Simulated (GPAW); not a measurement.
# CN in line between two Ir chains: current against bias, fitted and tested on a withheld row

System: CN in line between two Ir chains, 16 Ir, 1 C and 1 N in the cell. Cell as run: a = 9.000, b = 9.000, c = 39.173 Å, angles 90.0, 90.0, 90.0°, 18 atoms. From the study “Geometry or basis: what sets the conductance of CN in line between two Ir chains”.

Method: GPAW LCAO, PAW setups; relaxation of the junction within the symmetry of its start, lead ends held; GPAW LCAO, PAW setups; Landauer transmission from Green's functions with principal layers (ASE), zero bias (GPAW 26.7.0). Settings shared by all rows: DZP basis, PBE, grid spacing 0.18 Å, smearing width 0.1 eV, energies (-2, 2, 0.025) eV, broadening 0.0001 eV, 1×1×2 SCF mesh, 10 k-points along the leads, period 11.5 Å, temperature 300 K. The leads kept an estimated spacing and the cell its length, so the junction may be under some tension or compression. The geometry comes from the orbital basis, which tends to overbind, and kept the symmetry of the start, so a structure of lower symmetry may lie lower. The run had no spin polarisation, so a magnetic state, which chains and small molecules with open shells often have, wasn't tested. Spin-orbit coupling is left out, which matters for the heavy atoms here. The currents use the zero-bias T(E) throughout, which holds only while the bias is small against the distance to the nearest feature.

Current through one cell, from the zero-bias transmission. not self-consistent under bias; the bias window is split evenly.

Computed values, one withheld:

| bias (V) | current (μA) |
| --- | --- |
| 0.1 | 14.2 |
| 0.2 | 28.5 |
| 0.5 | ? |
| 1 | 139.7 |
| 1.5 | 205.7 |
| 2 | 269.2 |

Q: What current should the row at bias = 0.5 V hold? Fit a suitable law to the other rows.

**Law.** With a transmission fixed at zero bias and a window split evenly, the current is odd in the bias: the first term is the conductance and the next ones follow the change of the transmission across the window. In symbols, I = c1 V + c3 V³ + c5 V⁵, with current in μA.

**Fit.** Least squares on 5 rows gives c1 = 142.282, c3 = -2.7697 and c5 = 0.21237.

| bias (V) | computed | fit | computed − fit |
| --- | --- | --- | --- |
| 0.1 | 14.2 | 14.23 | -0.03 |
| 0.2 | 28.5 | 28.43 | 0.07 |
| 1 | 139.7 | 139.72 | -0.02 |
| 1.5 | 205.7 | 205.69 | 0.01 |
| 2 | 269.2 | 269.20 | 0.00 |

In this fit the linear term is a conductance of 1.84 G₀ (G₀ = 77.48 μS).

**Prediction.** At bias = 0.5 V the law predicts 70.80 μA. The computed value is 70.9 μA, 0.10 above the prediction (0.1 % of it). The row lies between fitted rows, so this is an interpolation. The miss is 2.9 times the rms residual of the fit, 0.03.

Run time: 6.3 min on 1 thread of Arm Neoverse V1, shared host (GPAW, transmission, PBE, LCAO, Ir16CN, 18 atoms, k-mesh 1×1×2, basis dzp, transverse mesh 1×1).

[Hosts, paths, dates, database ids (printed as entryN), source tags and the programs' standing remarks are cut or masked in the printed files.]
